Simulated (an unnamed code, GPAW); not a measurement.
# 1T-SiSTe under 2H-WSTe, AA: dipole along the normal against field, fitted and tested on a withheld row

System: 1T-SiSTe under 2H-WSTe, AA, 2 Te, 1 Si, 2 S and 1 W in the cell. Cell as run: a = 3.409, b = 3.409, c = 24.162 Å, angles 90.0, 90.0, 120.0°, 6 atoms.

Method: unnamed-code plane waves; layer without images along its normal, relaxation of atoms and in-plane cell, with D3(BJ) dispersion; induced dipole against applied field (GPAW 26.7.0 and the unnamed code). Settings shared by all rows: cutoff 400 eV. The layer's cell and atoms come from the relaxation; spin-orbit coupling and temperature are left out.

Results; the value marked ? is withheld:

```
field (V/Å)  dipole along the normal (e·Å)
       -0.2                        -0.2228
       -0.1                        -0.1537
      -0.05                        -0.1190
          0                        -0.0850
       0.05                        -0.0495
        0.1                        -0.0147
        0.2                              ?
        0.3                         0.1248
```

Q: Fit the rows given and predict the dipole along the normal at field = 0.2 V/Å.

**Law.** In a weak field the induced dipole is proportional to the field, so the points should lie on a straight line whose intercept is the permanent dipole. In symbols, p = c0 + c1 F, with dipole along the normal in e·Å.

**Fit.** Least squares on 7 rows: the means are 0.0142857 for F and -0.0742714 for the value; the sums about the means are Sxx = 0.153571 and Sxy = 0.106802. So c1 = Sxy/Sxx = 0.695456 and c0 = -0.0742714 − c1 × 0.0142857 = -0.084207.

```
field (V/Å)  computed       fit  computed − fit
       -0.2   -0.2228  -0.22330         0.00050
       -0.1   -0.1537  -0.15375         0.00005
      -0.05   -0.1190  -0.11898        -0.00002
          0   -0.0850  -0.08421        -0.00079
       0.05   -0.0495  -0.04943        -0.00007
        0.1   -0.0147  -0.01466        -0.00004
        0.3    0.1248   0.12443         0.00037
```

The slope, 0.695 e Å²/V, is the response of the cell; times 14.40 eV Å it is a polarisability volume α of 10 Å³. Over the cell's area of 10.06 Å², 4πα/A = 12.5 Å, which in a slab model is d (1 − 1/ε).

**Prediction.** At field = 0.2 V/Å the law predicts 0.05488 e·Å. The computed value is 0.0550 e·Å, 0.00012 above the prediction (0.2 % of it). The row lies between fitted rows, so this is an interpolation. The miss is smaller than the rms residual of the fit, 0.00038.

Wall times in the study that this comes from, which may hold more runs than are used here (GPAW, whole script, PBE, SiTe2WS2, 6 atoms, k-mesh 9×9, cutoff 400 eV): 8 runs, 48 s to 3.1 min each, on 1 thread of Intel Xeon Platinum 8375C at 2.90GHz (Ice Lake), shared host.

[Logs are printed without paths, hosts, clocks, repeated set-up lines and the standing remarks that a program may print on its own settings, such as how far it seeks lower states.]

[Hosts, paths, dates, database ids (printed as entryN), source tags and the programs' standing remarks are cut or masked in the printed files.]
